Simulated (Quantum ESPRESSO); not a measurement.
# 1T-HfSSe, 1 layer: a series in the field along the normal, part 3 of 4

What law, if any, do the results for 1T-HfSSe, 1 layer follow against the field along the normal?

Quantum ESPRESSO 7.5; plane-wave DFT, PBE, PseudoDojo fully relativistic norm-conserving pseudopotentials.

So far. Step 2 (Relaxing cell and ions of the reference):  The last row is no step: it is a fresh SCF in the final cell with a new plane-wave basis, -1 meV from the row before.

## (5) Band structure, 0 V/Å

Bands along a path place the edges.

File m0.bands.in:

```
&control
  prefix = 'm0.bands'
  outdir = './out'
  pseudo_dir = './pseudo'
  calculation = 'bands'
  tefield = .true.
  dipfield = .true.
/
&system
  ibrav = 0
  nat = 3
  ntyp = 3
  ecutwfc = 78
  ecutrho = 312
  occupations = 'smearing'
  smearing = 'fd'
  degauss = 0.002
  edir = 3
  emaxpos = 0.97
  eopreg = 0.04
  eamp = 0.0
  noncolin = .true.
  lspinorb = .true.
  nbnd = 40
/
&electrons
  conv_thr = 1e-07
  mixing_beta = 0.4
  electron_maxstep = 120
  mixing_mode = 'local-TF'
/
ATOMIC_SPECIES
  Se  78.9710  Se.dojo-fr-pbe-0.4-standard.upf
  Hf  178.4900  Hf.dojo-fr-pbe-0.4-standard.upf
  S   32.0600  S.dojo-fr-pbe-0.4-standard.upf
CELL_PARAMETERS angstrom
  3.67791337200000 0.00000000000000 0.00000000000000
  -1.83895668600000 3.18516641300000 0.00000000000000
  0.00000000000000 0.00000000000000 20.36212157500000
ATOMIC_POSITIONS crystal
  Se  0.666666666700 0.333333333300 0.425662042700
  Hf  0.000000000000 0.000000000000 0.505825737200
  S   0.333333333300 0.666666666700 0.574471910900
K_POINTS crystal_b
4
  0.0000000000 0.0000000000 0.0000000000 10
  0.5000000000 0.0000000000 0.0000000000 10
  0.3333333333 0.3333333333 0.0000000000 10
  0.0000000000 0.0000000000 0.0000000000 1
```

Started as:

```sh
> cp -r out/m0.scf.save out/m0.bands.save
> cp out/m0.scf.xml out/m0.bands.xml
> OMP_NUM_THREADS=1 mpirun -n 4 pw.x -nk 4 -in m0.bands.in > m0.bands.out
```

The program printed:

```text
[banner, memory and clock lines left out]
Program PWSCF v.7.5 starts

          URL

     Presently no symmetry can be used with electric field

     Atomic positions and unit cell read from directory:
     ./out/m0.bands.save/

     G-vector sticks info

     bravais-lattice index     =            0
     lattice parameter (alat)  =       6.9502  a.u.
     unit-cell volume          =    1609.7308 (a.u.)^3
     number of atoms/cell      =            3
     number of atomic types    =            3
     number of electrons       =        34.00
     number of Kohn-Sham states=           40
     kinetic-energy cutoff     =      78.0000  Ry
     charge density cutoff     =     312.0000  Ry
     Exchange-correlation= PBE
                           (   1   4   3   4   0   0   0)
     Non magnetic calculation with spin-orbit

     celldm(1)=   6.950249  celldm(2)=   0.000000  celldm(3)=   0.000000
     celldm(4)=   0.000000  celldm(5)=   0.000000  celldm(6)=   0.000000

     crystal axes: (cart. coord. in units of alat)
               a(1) = (   1.000000   0.000000   0.000000 )
               a(2) = (  -0.500000   0.866025   0.000000 )
               a(3) = (   0.000000   0.000000   5.536324 )

     reciprocal axes: (cart. coord. in units 2 pi/alat)
               b(1) = (  1.000000  0.577350 -0.000000 )
               b(2) = (  0.000000  1.154701  0.000000 )
               b(3) = (  0.000000 -0.000000  0.180625 )

     PseudoPot. # 1 for Se read from file:
     ./pseudo/Se.dojo-fr-pbe-0.4-standard.upf
     Pseudo is Norm-conserving + core correction, Zval = 16.0
     Generated using ONCVPSP code by D. R. Hamann
     Using radial grid of 1214 points, 10 beta functions with:
                l(1) =   0
                l(2) =   0
                l(3) =   1
                l(4) =   1
                l(5) =   1
                l(6) =   1
                l(7) =   2
                l(8) =   2
                l(9) =   2
               l(10) =   2

     PseudoPot. # 2 for Hf read from file:
     ./pseudo/Hf.dojo-fr-pbe-0.4-standard.upf
     Pseudo is Norm-conserving + core correction, Zval = 12.0
     Generated using ONCVPSP code by D. R. Hamann
     Using radial grid of 1716 points, 14 beta functions with:
                l(1) =   0
                l(2) =   0
                l(3) =   1
                l(4) =   1
                l(5) =   1
                l(6) =   1
                l(7) =   2
                l(8) =   2
                l(9) =   2
               l(10) =   2
               l(11) =   3
               l(12) =   3
               l(13) =   3
               l(14) =   3

     PseudoPot. # 3 for S  read from file:
     ./pseudo/S.dojo-fr-pbe-0.4-standard.upf
     Pseudo is Norm-conserving + core correction, Zval =  6.0
     Generated using ONCVPSP code by D. R. Hamann
     Using radial grid of 1146 points, 10 beta functions with:
                l(1) =   0
                l(2) =   0
                l(3) =   1
                l(4) =   1
                l(5) =   1
                l(6) =   1
                l(7) =   2
                l(8) =   2
                l(9) =   2
               l(10) =   2

     atomic species   valence    mass     pseudopotential
     Se               16.00    78.97100     Se( 1.00)
     Hf               12.00   178.49000     Hf( 1.00)
     S                 6.00    32.06000     S ( 1.00)

     No symmetry found

   Cartesian axes

     site n.     atom                  positions (alat units)
         1        Se     tau(   1) = (   0.5000000   0.2886751   2.3566032  )
         2        Hf     tau(   2) = (   0.0000000   0.0000000   2.8004154  )
         3        S      tau(   3) = (  -0.0000000   0.5773503   3.1804629  )

     number of k points=    31  Fermi-Dirac smearing, width (Ry)=  0.0020
                       cart. coord. in units 2pi/alat
        k(    1) = (   0.0000000   0.0000000   0.0000000), wk =   0.0322581
        k(    2) = (   0.0500000   0.0288675   0.0000000), wk =   0.0322581
        k(    3) = (   0.1000000   0.0577350   0.0000000), wk =   0.0322581
        k(    4) = (   0.1500000   0.0866025   0.0000000), wk =   0.0322581
        k(    5) = (   0.2000000   0.1154701   0.0000000), wk =   0.0322581
        k(    6) = (   0.2500000   0.1443376   0.0000000), wk =   0.0322581
        k(    7) = (   0.3000000   0.1732051   0.0000000), wk =   0.0322581
        k(    8) = (   0.3500000   0.2020726   0.0000000), wk =   0.0322581
        k(    9) = (   0.4000000   0.2309401   0.0000000), wk =   0.0322581
        k(   10) = (   0.4500000   0.2598076   0.0000000), wk =   0.0322581
        k(   11) = (   0.5000000   0.2886751   0.0000000), wk =   0.0322581
        k(   12) = (   0.4833333   0.3175426   0.0000000), wk =   0.0322581
        k(   13) = (   0.4666667   0.3464102   0.0000000), wk =   0.0322581
        k(   14) = (   0.4500000   0.3752777   0.0000000), wk =   0.0322581
        k(   15) = (   0.4333333   0.4041452   0.0000000), wk =   0.0322581
        k(   16) = (   0.4166667   0.4330127   0.0000000), wk =   0.0322581
        k(   17) = (   0.4000000   0.4618802   0.0000000), wk =   0.0322581
        k(   18) = (   0.3833333   0.4907477   0.0000000), wk =   0.0322581
        k(   19) = (   0.3666667   0.5196152   0.0000000), wk =   0.0322581
        k(   20) = (   0.3500000   0.5484828   0.0000000), wk =   0.0322581
        k(   21) = (   0.3333333   0.5773503   0.0000000), wk =   0.0322581
        k(   22) = (   0.3000000   0.5196152   0.0000000), wk =   0.0322581
        k(   23) = (   0.2666667   0.4618802   0.0000000), wk =   0.0322581
        k(   24) = (   0.2333333   0.4041452   0.0000000), wk =   0.0322581
        k(   25) = (   0.2000000   0.3464102   0.0000000), wk =   0.0322581
        k(   26) = (   0.1666667   0.2886751   0.0000000), wk =   0.0322581
        k(   27) = (   0.1333333   0.2309401   0.0000000), wk =   0.0322581
        k(   28) = (   0.1000000   0.1732051   0.0000000), wk =   0.0322581
        k(   29) = (   0.0666667   0.1154701   0.0000000), wk =   0.0322581
        k(   30) = (   0.0333333   0.0577350   0.0000000), wk =   0.0322581
        k(   31) = (   0.0000000   0.0000000   0.0000000), wk =   0.0322581

     Dense  grid:   149983 G-vectors     FFT dimensions: (  40,  40, 225)

     The potential is recalculated from file :
     ./out/m0.bands.save/charge-density

     Adding external electric field

     Computed dipole along edir(3) :
        Dipole                0.0041 Ry au,          0.0104 Debye
        Dipole field          0.0000 Ry au,

        Potential amp.       -0.0024 Ry
        Total length         36.9397 bohr

     Starting wfcs are   46 randomized atomic wfcs

     Band Structure Calculation
[...]
-4.9888  -4.9464  -4.2853  -4.2306  -4.1375  -4.1017  -3.2369  -3.1834
    -2.8435  -2.7484  -0.5161  -0.4981   1.9148   1.9867   2.1919   2.2765

          k = 0.4500 0.3753 0.0000 ( 18742 PWs)   bands (ev):

   -63.7469 -63.7469 -48.6784 -48.6784 -48.6720 -48.6719 -47.7861 -47.7861
   -47.7827 -47.7825 -47.7756 -47.7756 -38.0665 -38.0660 -30.4136 -30.4113
   -30.3133 -30.3128 -13.6755 -13.6481 -13.2367 -13.2240  -6.4625  -6.4517
    -5.0340  -4.9756  -4.3206  -4.2384  -4.1028  -4.0602  -3.3315  -3.2294
    -3.0547  -2.9053  -0.3131  -0.2937   1.8503   1.9557   2.1137   2.2383

          k = 0.4333 0.4041 0.0000 ( 18726 PWs)   bands (ev):

   -63.7468 -63.7468 -48.6784 -48.6783 -48.6720 -48.6719 -47.7861 -47.7860
   -47.7827 -47.7825 -47.7756 -47.7756 -38.0670 -38.0664 -30.4119 -30.4087
   -30.3180 -30.3174 -13.6530 -13.6152 -13.2443 -13.2254  -6.3774  -6.3627
    -5.0864  -5.0162  -4.3699  -4.2619  -4.0579  -4.0118  -3.4977  -3.3981
    -3.1587  -3.0217  -0.0923  -0.0731   1.7754   1.9119   2.0244   2.1843

          k = 0.4167 0.4330 0.0000 ( 18740 PWs)   bands (ev):

   -63.7467 -63.7467 -48.6784 -48.6783 -48.6720 -48.6719 -47.7861 -47.7860
   -47.7827 -47.7825 -47.7756 -47.7756 -38.0676 -38.0669 -30.4099 -30.4058
   -30.3234 -30.3227 -13.6270 -13.5778 -13.2530 -13.2263  -6.2708  -6.2519
    -5.1423  -5.0632  -4.4517  -4.3274  -4.0057  -3.9570  -3.6783  -3.5904
    -3.2127  -3.1083   0.1282   0.1479   1.6895   1.8404   1.9473   2.1211

          k = 0.4000 0.4619 0.0000 ( 18730 PWs)   bands (ev):

   -63.7466 -63.7466 -48.6784 -48.6783 -48.6720 -48.6719 -47.7861 -47.7860
   -47.7827 -47.7825 -47.7756 -47.7756 -38.0682 -38.0674 -30.4079 -30.4028
   -30.3290 -30.3281 -13.6006 -13.5389 -13.2620 -13.2259  -6.1455  -6.1220
    -5.1988  -5.1119  -4.5852  -4.4669  -3.9498  -3.8972  -3.7933  -3.7172
    -3.2749  -3.1932   0.3400   0.3608   1.5920   1.7365   1.8923   2.0533

          k = 0.3833 0.4907 0.0000 ( 18706 PWs)   bands (ev):

   -63.7465 -63.7465 -48.6784 -48.6783 -48.6720 -48.6719 -47.7861 -47.7860
   -47.7828 -47.7825 -47.7756 -47.7755 -38.0687 -38.0678 -30.4060 -30.4000
   -30.3344 -30.3330 -13.5768 -13.5024 -13.2699 -13.2236  -6.0053  -5.9769
    -5.2564  -5.1599  -4.7614  -4.6635  -3.8941  -3.8454  -3.8199  -3.7671
    -3.3502  -3.2868   0.5370   0.5574   1.4882   1.6296   1.8366   1.9821

          k = 0.3667 0.5196 0.0000 ( 18706 PWs)   bands (ev):

   -63.7465 -63.7465 -48.6784 -48.6783 -48.6720 -48.6719 -47.7861 -47.7860
   -47.7828 -47.7824 -47.7756 -47.7755 -38.0692 -38.0683 -30.4046 -30.3977
   -30.3388 -30.3369 -13.5583 -13.4729 -13.2752 -13.2194  -5.8562  -5.8228
    -5.3236  -5.2123  -4.9395  -4.8580  -3.8453  -3.8320  -3.7761  -3.7485
    -3.4334  -3.3887   0.7083   0.7232   1.3927   1.5495   1.7676   1.9101

          k = 0.3500 0.5485 0.0000 ( 18704 PWs)   bands (ev):

   -63.7464 -63.7464 -48.6784 -48.6783 -48.6720 -48.6719 -47.7861 -47.7859
   -47.7828 -47.7824 -47.7756 -47.7755 -38.0695 -38.0685 -30.4039 -30.3963
   -30.3417 -30.3394 -13.5471 -13.4544 -13.2768 -13.2148  -5.7099  -5.6736
    -5.4168  -5.2879  -5.0624  -4.9924  -3.8210  -3.8021  -3.7433  -3.6790
    -3.5125  -3.4914   0.8285   0.8325   1.3300   1.5299   1.6845   1.8482

          k = 0.3333 0.5774 0.0000 ( 18744 PWs)   bands (ev):

   -63.7464 -63.7464 -48.6784 -48.6783 -48.6720 -48.6719 -47.7861 -47.7860
   -47.7828 -47.7825 -47.7756 -47.7755 -38.0696 -38.0686 -30.4037 -30.3959
   -30.3426 -30.3402 -13.5434 -13.4486 -13.2764 -13.2125  -5.6234  -5.5748
    -5.5084  -5.3469  -5.0994  -5.0360  -3.8111  -3.7885  -3.7222  -3.6065
    -3.5855  -3.5429   0.8660   0.8681   1.3157   1.5821   1.6003   1.8201

          k = 0.3000 0.5196 0.0000 ( 18704 PWs)   bands (ev):

   -63.7465 -63.7465 -48.6784 -48.6783 -48.6720 -48.6719 -47.7861 -47.7860
   -47.7828 -47.7824 -47.7756 -47.7755 -38.0691 -38.0681 -30.4035 -30.3964
   -30.3395 -30.3375 -13.5567 -13.4659 -13.2895 -13.2284  -5.7921  -5.7527
    -5.3494  -5.2523  -4.9637  -4.8993  -3.8541  -3.8467  -3.7722  -3.7319
    -3.4164  -3.3954   0.7835   0.8149   1.2658   1.4038   1.8329   1.9417

          k = 0.2667 0.4619 0.0000 ( 18720 PWs)   bands (ev):

   -63.7468 -63.7468 -48.6784 -48.6783 -48.6720 -48.6719 -47.7861 -47.7860
   -47.7828 -47.7825 -47.7756 -47.7755 -38.0673 -38.0664 -30.4005 -30.3948
   -30.3325 -30.3315 -13.5965 -13.5096 -13.3458 -13.2859  -5.8799  -5.8404
    -5.2546  -5.2129  -4.7194  -4.6382  -3.9440  -3.9102  -3.8337  -3.7908
    -3.1889  -3.1502   0.6500   0.7266   1.1317   1.2469   2.0325   2.1117

          k = 0.2333 0.4041 0.0000 ( 18680 PWs)   bands (ev):

   -63.7474 -63.7474 -48.6784 -48.6784 -48.6720 -48.6719 -47.7862 -47.7861
   -47.7827 -47.7825 -47.7756 -47.7756 -38.0642 -38.0634 -30.3920 -30.3876
   -30.3246 -30.3243 -13.6774 -13.6014 -13.4236 -13.3717  -5.8072  -5.7668
    -5.2033  -5.1779  -4.5373  -4.4483  -4.1131  -4.0584  -3.7185  -3.6367
    -2.9267  -2.8757   0.4963   0.6029   0.9957   1.1120   2.1501   2.1921

          k = 0.2000 0.3464 0.0000 ( 18716 PWs)   bands (ev):

   -63.7481 -63.7481 -48.6785 -48.6785 -48.6720 -48.6719 -47.7863 -47.7862
   -47.7827 -47.7825 -47.7757 -47.7756 -38.0599 -38.0593 -30.3782 -30.3743
   -30.3171 -30.3163 -13.8264 -13.7771 -13.4707 -13.4436  -5.6211  -5.5840
    -5.1601  -5.1180  -4.4993  -4.4411  -4.1990  -4.0771  -3.4681  -3.3729
    -2.6630  -2.5998   0.3630   0.4751   0.8516   0.9702   2.1843   2.2339

          k = 0.1667 0.2887 0.0000 ( 18698 PWs)   bands (ev):

   -63.7490 -63.7490 -48.6786 -48.6785 -48.6720 -48.6719 -47.7864 -47.7863
   -47.7826 -47.7825 -47.7757 -47.7757 -38.0547 -38.0542 -30.3614 -30.3572
   -30.3090 -30.3075 -14.0330 -14.0032 -13.4941 -13.4854  -5.4373  -5.4125
    -5.1450  -5.0951  -4.5045  -4.4365  -4.0630  -3.9463  -3.1515  -3.0672
    -2.4402  -2.3655   0.2961   0.3986   0.7141   0.8294   2.0246   2.1096

          k = 0.1333 0.2309 0.0000 ( 18716 PWs)   bands (ev):

   -63.7500 -63.7500 -48.6787 -48.6786 -48.6721 -48.6720 -47.7865 -47.7864
   -47.7826 -47.7825 -47.7758 -47.7757 -38.0493 -38.0489 -30.3459 -30.3416
   -30.2974 -30.2956 -14.2569 -14.2378 -13.5084 -13.5076  -5.4332  -5.4161
    -5.1383  -5.0812  -4.3434  -4.2842  -3.7586  -3.6737  -2.7838  -2.7280
    -2.3019  -2.2228   0.2932   0.3764   0.6050   0.7032   1.7300   1.8066

          k = 0.1000 0.1732 0.0000 ( 18723 PWs)   bands (ev):

   -63.7509 -63.7509 -48.6787 -48.6787 -48.6721 -48.6720 -47.7867 -47.7866
   -47.7826 -47.7825 -47.7758 -47.7758 -38.0442 -38.0438 -30.3358 -30.3323
   -30.2808 -30.2797 -14.4630 -14.4505 -13.5214 -13.5165  -5.6175  -5.6149
    -4.9549  -4.9018  -4.2907  -4.2432  -3.2198  -3.1319  -2.4790  -2.3797
    -2.2112  -2.1540   0.3029   0.3668   0.4987   0.5700   1.4209   1.4675

          k = 0.0667 0.1155 0.0000 ( 18727 PWs)   bands (ev):

   -63.7517 -63.7517 -48.6788 -48.6788 -48.6721 -48.6720 -47.7867 -47.7867
   -47.7826 -47.7826 -47.7759 -47.7758 -38.0400 -38.0397 -30.3306 -30.3284
   -30.2635 -30.2631 -14.6264 -14.6186 -13.5284 -13.5231  -5.8010  -5.7991
    -4.7102  -4.6632  -4.3133  -4.2831  -2.7133  -2.5334  -2.4628  -2.2126
    -1.9158  -1.8564   0.2642   0.3246   0.3629   0.4079   1.1216   1.1430

          k = 0.0333 0.0577 0.0000 ( 18685 PWs)   bands (ev):

   -63.7521 -63.7521 -48.6788 -48.6788 -48.6721 -48.6720 -47.7868 -47.7867
   -47.7825 -47.7825 -47.7759 -47.7759 -38.0372 -38.0370 -30.3281 -30.3271
   -30.2509 -30.2509 -14.7303 -14.7266 -13.5312 -13.5279  -5.9229  -5.9211
    -4.4727  -4.4419  -4.3444  -4.3301  -2.7110  -2.7014  -1.8579  -1.8029
    -1.5549  -1.5312   0.1618   0.1984   0.2285   0.2465   0.8714   0.8795

          k = 0.0000 0.0000 0.0000 ( 18697 PWs)   bands (ev):

   -63.7523 -63.7523 -48.6788 -48.6788 -48.6721 -48.6721 -47.7868 -47.7868
   -47.7826 -47.7826 -47.7759 -47.7759 -38.0361 -38.0361 -30.3271 -30.3271
   -30.2464 -30.2464 -14.7648 -14.7648 -13.5308 -13.5308  -5.9643  -5.9643
    -4.3548  -4.3548  -4.3523  -4.3523  -2.7865  -2.7865  -1.6074  -1.6074
    -1.3454  -1.3454   0.0983   0.0983   0.1432   0.1432   0.7798   0.7798

     XML data file, pseudopotentials, collected wavefunctions

                                        0.00s GPU  (     299 calls)
```

Elapsed: 2.8 min, on 4 MPI ranks of Arm Neoverse V1, shared host; peak memory 1.1 GiB; 11 min of CPU time.

Numbers from this step:

| Item | Value |
| --- | --- |
| conduction bottom, on the run's zero | -0.7213 eV |
| gap by band count | 0.6241 eV |

Band numbers count within the set of bands kept for display. The electronic bands at the labelled points (eV, zero at the highest filled level of the SCF mesh; v1 is the highest filled band, c1 the lowest empty one):

```csv
point,v4,v3,v2,v1,c1,c2,c3,c4
Γ,-0.26,-0.26,0.00,0.00,1.44,1.44,1.49,1.49
halfway,-1.23,-1.15,-0.95,-0.93,1.02,1.05,2.68,2.69
M,-1.84,-1.84,-1.22,-1.22,0.62,0.62,3.34,3.34
halfway,-2.33,-2.25,-1.87,-1.76,1.47,1.49,3.03,3.19
K,-2.38,-2.26,-2.24,-2.20,2.21,2.21,2.66,2.93
halfway,-1.81,-1.72,-1.09,-1.02,1.64,1.74,2.06,2.17
Γ,-0.26,-0.26,0.00,0.00,1.44,1.44,1.49,1.49
```

Along this path the valence top lies at Γ and the conduction bottom at M.

## (6) Ground state, 0.1 V/Å

File m1.scf.in:

```
&control
  prefix = 'm1.scf'
  outdir = './out'
  pseudo_dir = './pseudo'
  calculation = 'scf'
  tprnfor = .true.
  tefield = .true.
  dipfield = .true.
/
&system
  ibrav = 0
  nat = 3
  ntyp = 3
  ecutwfc = 78
  ecutrho = 312
  occupations = 'smearing'
  smearing = 'fd'
  degauss = 0.002
  edir = 3
  emaxpos = 0.97
  eopreg = 0.04
  eamp = 0.00194469
  noncolin = .true.
  lspinorb = .true.
  nbnd = 40
/
&electrons
  conv_thr = 1e-09
  mixing_beta = 0.4
  electron_maxstep = 120
  mixing_mode = 'plain'
  startingpot = 'file'
/
ATOMIC_SPECIES
  Se  78.9710  Se.dojo-fr-pbe-0.4-standard.upf
  Hf  178.4900  Hf.dojo-fr-pbe-0.4-standard.upf
  S   32.0600  S.dojo-fr-pbe-0.4-standard.upf
CELL_PARAMETERS angstrom
  3.67791337200000 0.00000000000000 0.00000000000000
  -1.83895668600000 3.18516641300000 0.00000000000000
  0.00000000000000 0.00000000000000 20.36212157500000
ATOMIC_POSITIONS crystal
  Se  0.666666666700 0.333333333300 0.425662042700
  Hf  0.000000000000 0.000000000000 0.505825737200
  S   0.333333333300 0.666666666700 0.574471910900
K_POINTS automatic
  6 6 1 0 0 0
```

Started as:

```sh
> cp -r out/m0.scf.save out/m1.scf.save
> OMP_NUM_THREADS=1 mpirun -n 4 pw.x -nk 2 -in m1.scf.in > m1.scf.out
```

The program printed:

```text
[banner, memory and clock lines left out]
Program PWSCF v.7.5 starts
[...]
number of electrons       =        34.00
     number of Kohn-Sham states=           40
     kinetic-energy cutoff     =      78.0000  Ry
     charge density cutoff     =     312.0000  Ry
[...]
number of k points=    20  Fermi-Dirac smearing, width (Ry)=  0.0020
[...]
Dense  grid:   149983 G-vectors     FFT dimensions: (  40,  40, 225)
     The initial density is read from file :
[...]
Starting wfcs are   46 randomized atomic wfcs
[...]
estimated scf accuracy    <       0.00675656 Ry
[...]
estimated scf accuracy    <       0.04000481 Ry
[...]
estimated scf accuracy    <       0.00016194 Ry
[...]
estimated scf accuracy    <       0.00004182 Ry
[...]
estimated scf accuracy    <       0.00000494 Ry
[...]
estimated scf accuracy    <       0.00000019 Ry
[...]
estimated scf accuracy    <       0.00000005 Ry
[...]
estimated scf accuracy    <       0.00000001 Ry
[...]
estimated scf accuracy    <          2.6E-09 Ry
[...]
Computed dipole along edir(3) :
        Dipole                0.0647 Ry au,          0.1645 Debye
        Dipole field          0.0005 Ry au,
        E field amplitude [Ha a.u.]:  1.9447E-03
        Potential amp.        0.1063 Ry
        Total length         36.9397 bohr
[...]
the Fermi energy is    -1.0381 ev
!    total energy              =    -377.89205204 Ry
     estimated scf accuracy    <          9.0E-11 Ry
     smearing contrib. (-TS)   =      -0.00000005 Ry
     internal energy E=F+TS    =    -377.89205199 Ry
[...]
one-electron contribution =   -1544.53267070 Ry
     hartree contribution      =     768.01070587 Ry
     xc contribution           =     -83.38383293 Ry
     ewald contribution        =     482.01396480 Ry
     electric field correction =      -0.00021903 Ry
     convergence has been achieved in  10 iterations
[...]
Total force =     0.004429     Total SCF correction =     0.000063
[...]
```

Wall time 3.1 min (4 MPI ranks); peak memory 1.4 GiB; 12 min of CPU time.

Numbers from this step:

| Quantity | Value |
| --- | --- |
| free energy | -5141.4833 eV |
| Fermi energy | -1.038 eV |
| dipole along the normal | 0.03425 e·Å |
| valence top, on the run's zero | -1.338 eV |
| conduction bottom, on the run's zero | -0.7085 eV |
| gap by band count | 0.6291 eV |

(Continued in part 4 of 4.)

[Logs are printed without paths, hosts, clocks, repeated set-up lines and the standing remarks that a program may print on its own settings, such as how far it seeks lower states.]

[Hosts, paths, dates, database ids (printed as entryN), source tags and the programs' standing remarks are cut or masked in the printed files.]

[Maps of the electrostatic potential energy from the unnamed code leave out the sawtooth potential of an applied field or a dipole correction, so their vacuum need not be flat; planar profiles and work functions include it.]
